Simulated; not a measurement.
**Si(111) with SiF3 on 25 % of the top atoms and H on the rest: bands and core levels**

Wanted: the XPS lines and the band structure of Si(111) with SiF3 on 25 % of the top atoms and H on the rest.

Method: DFT, PBE, plane-wave PAW, scalar-relativistic; PAW set soft_1.

**1. The starting structure**

The cell holds 35 atoms: 3 F, 25 Si and 7 H. Its edges and angles: a = 7.679 Å, b = 7.679 Å, c = 25.218 Å, α = 90.0°, β = 90.0°, γ = 60.0°. It derives from Si. How the cell was made: terminated face; group: SiF3; share of top atoms: 0.25; rest: H; oxygen in back bonds: 0; lower face: H. Regions: ad, 7 atoms (1 Si, 3 F and 3 H); L1, 4 atoms (4 Si); L2, 4 atoms (4 Si); L3, 4 atoms (4 Si); mid, 4 atoms (4 Si); rest, 12 atoms (8 Si and 4 H). Vacuum lies along c.

**2. Relaxation**

Levels and vacuum steps follow bond lengths, so the atoms are relaxed first. 12 atoms are held to stand for the bulk. A dipole correction cancels the field between unlike faces.

input.yaml reads:

```yaml
crystal:
  lattice:
    - [7.6791796437, 0.0, 0.0]
    - [3.8395898218, 6.6503646517, 0.0]
    - [0.0, 0.0, 25.2181769138]
  atoms:
    - { symbol: F, position: [4.4819e-05, 0.196456907, 0.722422441] }
    - { symbol: F, position: [0.803498829, 4.3708e-05, 0.722422441] }
    - { symbol: F, position: [0.196458019, 0.803499384, 0.722422441] }
    - { symbol: Si, position: [0.0, 0.0, 0.701231377] }
    - { symbol: H, position: [0.5, 0.0, 0.669508227] }
    - { symbol: H, position: [0.0, 0.5, 0.669508227] }
    - { symbol: H, position: [0.5, 0.5, 0.669508227] }
    - { symbol: Si, position: [0.0, 0.0, 0.615182333] }
    - { symbol: Si, position: [0.5, 0.0, 0.615182333] }
    - { symbol: Si, position: [0.0, 0.5, 0.615182333] }
    - { symbol: Si, position: [0.5, 0.5, 0.615182333] }
    - { symbol: Si, position: [0.833333333, 0.333333333, 0.584103441] }
    - { symbol: Si, position: [0.333333333, 0.333333333, 0.584103441] }
    - { symbol: Si, position: [0.833333333, 0.833333333, 0.584103441] }
    - { symbol: Si, position: [0.333333333, 0.833333333, 0.584103441] }
    - { symbol: Si, position: [0.833333333, 0.333333333, 0.490866766] }
    - { symbol: Si, position: [0.333333333, 0.333333333, 0.490866766] }
    - { symbol: Si, position: [0.833333333, 0.833333333, 0.490866766] }
    - { symbol: Si, position: [0.333333333, 0.833333333, 0.490866766] }
    - { symbol: Si, position: [0.166666667, 0.166666667, 0.459787874] }
    - { symbol: Si, position: [0.666666667, 0.166666667, 0.459787874] }
    - { symbol: Si, position: [0.166666667, 0.666666667, 0.459787874] }
    - { symbol: Si, position: [0.666666667, 0.666666667, 0.459787874] }
    - { symbol: Si, position: [0.166666667, 0.166666667, 0.366551199] }
    - { symbol: Si, position: [0.666666667, 0.166666667, 0.366551199] }
    - { symbol: Si, position: [0.166666667, 0.666666667, 0.366551199] }
    - { symbol: Si, position: [0.666666667, 0.666666667, 0.366551199] }
    - { symbol: Si, position: [0.0, 0.0, 0.335472307] }
    - { symbol: Si, position: [0.5, 0.0, 0.335472307] }
    - { symbol: Si, position: [0.0, 0.5, 0.335472307] }
    - { symbol: Si, position: [0.5, 0.5, 0.335472307] }
    - { symbol: H, position: [0.0, 0.0, 0.277577559] }
    - { symbol: H, position: [0.5, 0.0, 0.277577559] }
    - { symbol: H, position: [0.0, 0.5, 0.277577559] }
    - { symbol: H, position: [0.5, 0.5, 0.277577559] }
kpoints:
  mp_grid: { grid: [3, 3, 1] }
scf:
  occupations: { method: fermi_dirac, width: 0.02 }
  n_extra_bands: 25
hamiltonian:
  xc: pbe
  pseudopotentials: { kind: paw, paw: { folder: soft_1 } }
output:
  forces: true
  write_potential: true
  volumetric_format: []
efield:
  axis: 3
  dipole_correction: true
relax:
  f_tol: 0.03
  max_steps: 70
  constraints: [{ sites: [23, 24, 25, 26, 27, 28, 29, 30, 31, 32, 33, 34] }]
```

On the command line:

```bash
$ dft run input.yaml --threads 8 --pin off --max-ram 22528MiB --backend cpu --events-out ev --progress --plain --runs-dir out
```

Numbers of over 12 decimals in the logs are rounded to 6 here.

Output:

```text
Warning: the atoms were moved onto the symmetric positions of the space group found under crystal.symmetry.tolerance 1.0e-5 (fractional; no operation is sought that the atoms, as they stand in a round, miss by more than twice it, and no atom is moved by as much as it), and the run uses the moved positions. Before a round's move an operation carried an atom to 1.41e-5 Å from where it should land, the largest such dist [...]
scf.n_extra_bands = 25 over 64 filled bands (N_el = 128.0): the run solves 89 bands
Engine: dft, aarch64-unknown-linux-gnu
Pseudopotentials: kind: paw
Pseudopotential: F, paw, valence charge 7, recommended cutoff 420 eV (normal), soft_1/F.paw
Pseudopotential: Si, paw, valence charge 4, recommended cutoff 420 eV (normal), soft_1/Si.paw
Pseudopotential: H, paw, valence charge 1, recommended cutoff 420 eV (normal), soft_1/H.paw
Functional definition: PBE
  parameter kappa = 0.804
  parameter beta = 0.066725
  exchange = pbe_x(kappa = kappa, mu = beta*pi^2/3)
  correlation = pbe_c(beta = beta)
Crystal: 35 atoms, lattice volume = 1287.876 Å³
Basis set: ecut = 420 eV, 25063 PW (Γ), exchange–correlation on 108×108×360 points (8 copies of the dense FFT grid, shifted against one another)
Bands: 89, of which v1, the nominal top of the filled ones, is band 64 counted from 1 (63 counted from 0)
Symmetry: 3 space group operations
Space group: P3 (ITA 143), of the structure as read, at distance tolerance 1.1e-4 Å
k-points: 3 of 9 (time reversal used)
Non-local potential: F, projectors of the file, l = 0: 2, l = 1: 2, l = 2: 1
Non-local potential: Si, projectors of the file, l = 0: 2, l = 1: 2, l = 2: 1
Non-local potential: H, projectors of the file, l = 0: 2, l = 1: 1
PAW form: soft (Blöchl's): semilocal exchange-correlation on the pseudo side does not see the compensation charge
PAW one-centre angular grid: F, 110 points (default); XC on 64 Gauss nodes
PAW one-centre angular grid: Si, 110 points (default); XC on 64 Gauss nodes
PAW one-centre angular grid: H, 110 points (default); XC on 64 Gauss nodes
Initial density: superposition of atomic densities (neutral atoms: chi_scale 0, normalization atom)
Initial wavefunctions: pseudopotential atomic-orbital guess
Functional: x = pbe(κ = 0.804, μ = 0.219515), c = pbe(β = 0.066725)
SCF iter   1: F=—  HF=-18439.537418 eV  |F-HF|=—  |Δ(HF+E_count)|=         —  Δρ=4.48e-2  dr2=2.21e1  ethr=3.10e-3  p=0.000 e·Å  D=1.39e-6 V/Å  ΔV_dip=-0.00 eV  dr2_dipole=1.86e-2  V_vac-E_F(+/−)=6.33/6.33 eV  ⟨swp⟩=8.7  Hψ=1660  notcnv=0  defer=13
efield: sawtooth ramp at fractional position 0.9500 (placed from the atoms, in the widest stretch of the axis that holds none; the zero of the levels goes with the place), width 0.1000; the density the first Hamiltonian is built on has a dipole p = 0.000 e·Å; the dipole correction subtracts the counter field D = 1.39e-6 V/Å, which shifts the + side's vacuum level by -0.00 eV against the − side's; the planar-averaged density in the ramp window peaks in size at 2.1e-6 e/Å³
preconditioner: auto → Resta (q_TF=auto, 1.857 Å⁻¹)  ε∞=2.8  [insulator: Δε(μ)=1.440 eV  Ē_g=8.627 eV  σ=0.020 eV  W_gap=1.00  n_scr=134 (ndim 8)  ℏωp=11.4 eV  f_vac=0.477  D(μ)=0.00/eV (n_scr^D=0)  ε∞_Penn≈2.8  vacuum switching on, ρ_ref=5.4e-3 e/Å³]
SCF iter   2: F=—  HF=-18434.418872 eV  |F-HF|=—  |Δ(HF+E_count)|=    5.12e0  Δρ=2.14e-2  dr2=4.97e0  ethr=3.10e-3  p=-0.116 e·Å  D=-1.63e-2 V/Å  ΔV_dip=0.41 eV  dr2_dipole=4.32e-4  V_vac-E_F(+/−)=6.03/5.62 eV  ⟨swp⟩=3.0  Hψ=648  notcnv=0  defer=54
SCF iter   3: F=—  HF=-18433.386749 eV  |F-HF|=—  |Δ(HF+E_count)|=    1.03e0  Δρ=1.07e-2  dr2=1.12e0  ethr=3.10e-3  p=-0.102 e·Å  D=-1.43e-2 V/Å  ΔV_dip=0.36 eV  dr2_dipole=1.21e-2  V_vac-E_F(+/−)=4.98/4.62 eV  ⟨swp⟩=3.0  Hψ=535  notcnv=0  defer=55
SCF iter   4: F=—  HF=-18433.127593 eV  |F-HF|=—  |Δ(HF+E_count)|=   2.59e-1  Δρ=1.48e-3  dr2=3.27e-2  ethr=8.77e-4  p=-0.189 e·Å  D=-2.66e-2 V/Å  ΔV_dip=0.67 eV  dr2_dipole=3.36e-3  V_vac-E_F(+/−)=4.95/4.28 eV  ⟨swp⟩=2.3  Hψ=529  notcnv=0  defer=56
SCF iter   5: F=—  HF=-18433.151359 eV  |F-HF|=—  |Δ(HF+E_count)|=   2.38e-2  Δρ=6.28e-4  dr2=5.80e-2  ethr=2.56e-5  p=-0.102 e·Å  D=-1.44e-2 V/Å  ΔV_dip=0.36 eV  dr2_dipole=2.82e-2  V_vac-E_F(+/−)=4.67/4.31 eV  ⟨swp⟩=4.3  Hψ=532  notcnv=0  defer=46
SCF iter   6: F=—  HF=-18433.143898 eV  |F-HF|=—  |Δ(HF+E_count)|=   7.46e-3  Δρ=1.74e-4  dr2=5.86e-4  ethr=2.56e-5  p=-0.169 e·Å  D=-2.38e-2 V/Å  ΔV_dip=0.60 eV  dr2_dipole=7.00e-6  V_vac-E_F(+/−)=4.77/4.17 eV  ⟨swp⟩=4.3  Hψ=351  notcnv=0  defer=46
SCF iter   7: F=—  HF=-18433.143956 eV  |F-HF|=—  |Δ(HF+E_count)|=   5.75e-5  Δρ=6.99e-5  dr2=2.39e-4  ethr=4.58e-7  p=-0.169 e·Å  D=-2.37e-2 V/Å  ΔV_dip=0.60 eV  dr2_dipole=1.42e-7  V_vac-E_F(+/−)=4.77/4.17 eV  ⟨swp⟩=2.0  Hψ=462  notcnv=0  defer=46
SCF iter   8: F=—  HF=-18433.143944 eV  |F-HF|=—  |Δ(HF+E_count)|=   1.17e-5  Δρ=2.62e-5  dr2=3.25e-5  ethr=1.87e-7  p=-0.169 e·Å  D=-2.38e-2 V/Å  ΔV_dip=0.60 eV  dr2_dipole=1.12e-6  V_vac-E_F(+/−)=4.76/4.16 eV  ⟨swp⟩=2.3  Hψ=399  notcnv=0  defer=46
SCF iter   9: F=-18433.143943 eV  HF=-18433.143943 eV  |F-HF|=9.95e-9  |Δ(HF+E_count)|=   6.95e-7  Δρ=7.12e-6  dr2=9.98e-7  ethr=1.76e-8  p=-0.169 e·Å  D=-2.37e-2 V/Å  ΔV_dip=0.60 eV  dr2_dipole=9.16e-9  V_vac-E_F(+/−)=4.76/4.16 eV  ⟨swp⟩=13.0  Hψ=2536  notcnv=0
SCF 1 converged in 9 iterations: F = -18433.143943 eV  dr2 = 9.98e-7
  greatest PAW one-centre occupation: 0.932 electrons in one spin orbital (limit 2), on the F atom at site 2 (counted from 0), in its partial waves of l = 0
relax step   1: F+E_penalty+E_count = -18433.14394321 eV  Δ(F+E_penalty+E_count) = +0.000e0 eV  max|allowed force component| = 2.833e0 eV/Å  Δτ_max = 0.0000 Å  (9 SCF iters, dr2 threshold 2.25e-5 eV, accepted)
Initial density: handed on by an earlier stage of this run
Initial wavefunctions: those handed on with the density
iter 1 solved again at ethr=2.69e-4 eV; its pass at ethr=3.10e-3 eV (dr2=3.44e-1 eV) is discarded
SCF iter   1: F=—  HF=-18433.879855 eV  |F-HF|=—  |Δ(HF+E_count)|=         —  Δρ=6.73e-3  dr2=3.56e-1  ethr=2.69e-4  p=-0.169 e·Å  D=-2.37e-2 V/Å  ΔV_dip=0.60 eV  dr2_dipole=2.43e-3  V_vac-E_F(+/−)=4.73/4.14 eV  ⟨swp⟩=2.0  Hψ=1142  notcnv=0  defer=46
[...]
SCF iter   6: F=—  HF=-18433.926319 eV  |F-HF|=—  |Δ(HF+E_count)|=   2.05e-6  Δρ=7.94e-6  dr2=6.00e-7  ethr=9.27e-9  p=-0.279 e·Å  D=-3.92e-2 V/Å  ΔV_dip=0.99 eV  dr2_dipole=1.40e-8  V_vac-E_F(+/−)=5.12/4.13 eV  ⟨swp⟩=2.0  Hψ=404  notcnv=0  defer=55
SCF iter   7: F=-18433.926319 eV  HF=-18433.926319 eV  |F-HF|=9.64e-9  |Δ(HF+E_count)|=   2.31e-7  Δρ=1.65e-6  dr2=3.62e-8  ethr=7.81e-11  p=-0.279 e·Å  D=-3.92e-2 V/Å  ΔV_dip=0.99 eV  dr2_dipole=1.94e-9  V_vac-E_F(+/−)=5.12/4.13 eV  ⟨swp⟩=11.0  Hψ=2086  notcnv=0
SCF 16 converged in 7 iterations: F = -18433.926319 eV  dr2 = 3.62e-8
relax step  16: F+E_penalty+E_count = -18433.92631942 eV  Δ(F+E_penalty+E_count) = -5.047e-4 eV  max|allowed force component| = 2.588e-2 eV/Å  Δτ_max = 0.0582 Å  (7 SCF iters, accepted)
NSCF: frozen V_eff on 3 k-points
the band table was solved once a step of the walk had ended and its energy, with any forces and stress, was formed, with the checks that follow a solve (1851 applications of the Hamiltonian). They found nothing against the state; the energy, forces and stress were not computed again (output.eigenvalues in the input reference)
WARN: The output density's exchange-correlation potential varies sharply where the density is thin. Do not read a vacuum level from v_tot or v_xc, or from such a field of the output density. On a cell that repeats whose density bears no net charge and no dipole along the vacuum's axis use v_es (v_loc + v_h of the components); under efield.dipole_correction with no amplitude use v_es + v_field, which holds any externa [...]
SCF converged after 7 iterations
Free energy (F): -18433.926319 eV
Harris-Foulkes:  -18433.926319 eV  (|F-HF|=9.64e-9)
Internal energy: -18433.926319 eV  (E = F + TS)
E sigma→0 (E₀):  -18433.926319 eV
Fermi energy:    0.067652 eV
Dipole field:    D = -0.039260 V/Å  (p = -0.279425 e·Å, saw-weighted, corrected)
Work function:   Φ+ = 5.1174 eV   Φ− = 4.1273 eV
Levels:          The Fermi level and band energies are counted from a zero that moves with the ramp; work functions are not
--- Per-component energies (eV) ---
  E_band       = -836.515517
  E_kinetic    = 1704.770768
  E_local      = -34713.815456  (includes V_loc(G=0)·N_el)
  E_nonlocal   = 834.037794
  E_hartree    = 16582.761467
  E_xc         = -1700.829188
  E_vxc        = -1564.762912  (∫ρ·V_xc dr)
  E_paw        = -13409.854864  (= ΣΔE_a)
  E_vpaw       = -265.278561  (= ΣTr[D̂ρ^β])
  E_aug_tail   = -0.003896  (compensation charges beyond the density's cutoff)
  E_efield     = 0.005485  (sawtooth field / dipole correction)
  E_vefield    = 3.022784  (∫n·V_field dr)
  E_ewald      = 12269.001570
  E_smearing   = -0.000000  (= −TS)
  E_closure    = 0.000000  (closes the sum)
  Σ components = -18433.926319   (vs F -18433.926319, Δ=0.00e0)
--- Forces (eV/Å), atoms counted from 1 ---
  atom   1  F     -0.02096810    -0.01543348    -0.00585809
  atom   2  F      0.02384983    -0.01044217    -0.00585809
  atom   3  F     -0.00288173     0.02587565    -0.00585809
  atom   4  Si    -0.00000000    -0.00000000     0.01536061
  atom   5  H     -0.00038371    -0.00017366    -0.00140959
  atom   6  H      0.00004146     0.00041913    -0.00140959
  atom   7  H      0.00034225    -0.00024547    -0.00140959
  atom   8  Si    -0.00000000     0.00000000     0.00248693
  atom   9  Si     0.00069421     0.00078747     0.00030793
  atom  10  Si     0.00033486    -0.00099494     0.00030793
  atom  11  Si    -0.00102907     0.00020747     0.00030793
  atom  12  Si    -0.00018470    -0.00094458     0.00168681
  atom  13  Si     0.00000000    -0.00000000    -0.00252767
  atom  14  Si     0.00091038     0.00031233     0.00168681
  atom  15  Si    -0.00072568     0.00063225     0.00168681
  atom  16  Si     0.00028863     0.00146879     0.00015228
  atom  17  Si     0.00000000     0.00000000    -0.00003357
  atom  18  Si    -0.00141632    -0.00048443     0.00015228
  atom  19  Si     0.00112769    -0.00098436     0.00015228
  atom  20  Si    -0.00009645    -0.00028272     0.00054430
  atom  21  Si     0.00029306     0.00005783     0.00054430
  atom  22  Si    -0.00019662     0.00022489     0.00054430
  atom  23  Si    -0.00000000    -0.00000000    -0.00089557
  atom  24  Si     0.00373575     0.00172125    -0.07463713
  atom  25  Si    -0.00335852     0.00237463    -0.07463713
  atom  26  Si    -0.00037723    -0.00409588    -0.07463713
  atom  27  Si    -0.00000000     0.00000000    -0.07257600
  atom  28  Si    -0.00000000    -0.00000000     0.85173191
  atom  29  Si    -0.00013438     0.00293101     0.84690531
  atom  30  Si     0.00260552    -0.00134913     0.84690531
  atom  31  Si    -0.00247114    -0.00158188     0.84690531
  atom  32  H      0.00000000     0.00000000    -0.77363530
  atom  33  H      0.00010819    -0.00106468    -0.77430682
  atom  34  H     -0.00097614     0.00043864    -0.77430682
  atom  35  H      0.00086794     0.00062604    -0.77430682
  max |Σ_I F_I| component: 6.64e-5 eV/Å
--- Band table (eV) ---
  k-point 0: bands = [... 60 lower, -0.9432, -0.9432, -0.4966, -0.4966, 0.6378, 0.6413, 0.6413, 1.1515, ... 21 higher]
  k-point 1: bands = [... 60 lower, -1.6675, -1.5382, -1.4418, -0.8969, 0.7806, 1.4003, 1.4590, 1.4992, ... 21 higher]
  k-point 2: bands = [... 60 lower, -2.4099, -1.6621, -1.6500, -1.5851, 1.9525, 1.9556, 1.9630, 2.1455, ... 21 higher]
--- Relaxed structure (16 steps of the walk, 12 accepted, 0 SCFs on fresh bases) ---
  F+E_penalty+E_count = -18433.92631942 eV   max|allowed force component| = 2.588e-2 eV/Å
  atoms:
    - { symbol: F, position: [0.105010, 0.118054, 0.732129] }
    - { symbol: F, position: [0.776936, 0.105010, 0.732129] }
    - { symbol: F, position: [0.118054, 0.776936, 0.732129] }
    - { symbol: Si, position: [-1.4514261199708152e-17, 8.047676500755774e-18, 0.708469] }
    - { symbol: H, position: [0.500608, -0.00180635, 0.676078] }
    - { symbol: H, position: [-0.00180635, 0.501198, 0.676078] }
    - { symbol: H, position: [0.501198, 0.500608, 0.676078] }
    - { symbol: Si, position: [-1.618437626754496e-17, 1.138790663645114e-17, 0.615549] }
    - { symbol: Si, position: [0.499734, 0.000291239, 0.616582] }
    - { symbol: Si, position: [0.000291239, 0.499974, 0.616582] }
    - { symbol: Si, position: [0.499974, 0.499734, 0.616582] }
    - { symbol: Si, position: [0.832602, 0.334975, 0.585444] }
    - { symbol: Si, position: [0.333333, 0.333333, 0.585841] }
    - { symbol: Si, position: [0.832423, 0.832602, 0.585444] }
    - { symbol: Si, position: [0.334975, 0.832423, 0.585444] }
    - { symbol: Si, position: [0.833462, 0.333119, 0.491782] }
    - { symbol: Si, position: [0.333333, 0.333333, 0.492121] }
    - { symbol: Si, position: [0.833419, 0.833462, 0.491782] }
    - { symbol: Si, position: [0.333119, 0.833419, 0.491782] }
    - { symbol: Si, position: [0.166831, 0.166807, 0.460166] }
    - { symbol: Si, position: [0.666363, 0.166831, 0.460166] }
    - { symbol: Si, position: [0.166807, 0.666363, 0.460166] }
    - { symbol: Si, position: [0.666667, 0.666667, 0.460197] }
    - { symbol: Si, position: [0.166667, 0.166667, 0.366551] }
    - { symbol: Si, position: [0.666667, 0.166667, 0.366551] }
    - { symbol: Si, position: [0.166667, 0.666667, 0.366551] }
    - { symbol: Si, position: [0.666667, 0.666667, 0.366551] }
    - { symbol: Si, position: [-1.627341535833133e-17, 1.1565984818025013e-17, 0.335472307] }
    - { symbol: Si, position: [0.500000, 1.1565984818025016e-17, 0.335472307] }
    - { symbol: Si, position: [-2.7755575615628914e-17, 0.500000, 0.335472307] }
    - { symbol: Si, position: [0.500000, 0.500000, 0.335472307] }
    - { symbol: H, position: [-1.627341535833133e-17, 1.1565984818025013e-17, 0.277578] }
    - { symbol: H, position: [0.500000, 1.1565984818025016e-17, 0.277578] }
    - { symbol: H, position: [-2.7755575615628914e-17, 0.500000, 0.277578] }
    - { symbol: H, position: [0.500000, 0.500000, 0.277578] }
```

Wall time 64 s (8 threads of Arm Neoverse V2, shared host); peak memory 1.9 GiB.

The steps of the relaxation:

| step | energy less that of the first step (eV) | largest force component (eV/Å) |
| --- | --- | --- |
| 1 | 0.0000 | 2.8330 |
| 2 | -0.6559 | 1.0628 |
| 3 | -0.7619 | 0.2545 |
| 4 | -0.7663 | 0.1526 |
| 5 | -0.7511 | 0.8824 |
| 6 | -0.7681 | 0.0174 |
| 7 | -0.7716 | 0.0716 |
| 8 | -0.7727 | 0.2812 |
| 9 | -0.7785 | 0.0936 |
| 10 | -0.7767 | 0.1509 |
| 11 | -0.7798 | 0.0085 |
| 12 | -0.7814 | 0.0604 |
| 13 | -0.7810 | 0.1735 |
| 14 | -0.7793 | 0.1956 |
| 15 | -0.7819 | 0.0066 |
| 16 | -0.7824 | 0.0259 |

Relaxation steps 5, 10, 13, 14 were tried and not accepted.

The run keeps the 3 symmetry operations that it works with, so distortions that break them were not tested.

The atoms that moved most (Å):

```
atom      dx      dy     dz  length
  F3  -0.704  -0.177  0.245   0.766
  F2   0.199   0.698  0.245   0.766
  F1   0.505  -0.521  0.245   0.766
 Si4   0.000   0.000  0.183   0.183
  H5  -0.002  -0.012  0.166   0.166
  H6  -0.009   0.008  0.166   0.166
  H7   0.012   0.004  0.166   0.166
Si13   0.000   0.000  0.044   0.044
```

Numbers from this step:

```yaml
free_energy: -18433.9263 eV
fermi_energy: 0.06765 eV
symmetry_operations: 3
gap_on_the_k_mesh: 1.134 eV
ionisation_potential_upper_face: 5.681 eV
upper_vacuum_level_less_the_lowest_empty_level_kohn_sham_affinity: 4.547 eV
ionisation_potential_lower_face: 4.692 eV
```

The relaxation ends 22 meV an atom lower, with a largest force component of 0.026 eV/Å on the free atoms.

[end of part 1 of 4]

[Logs are printed without paths, hosts, clocks, repeated set-up lines and the standing remarks that a program may print on its own settings, such as how far it seeks lower states.]

[Hosts, paths, dates, database ids (printed as entryN), source tags and the programs' standing remarks are cut or masked in the printed files.]

[Maps of the electrostatic potential energy from the program leave out the sawtooth potential of an applied field or a dipole correction, so their vacuum need not be flat; work functions include it.]
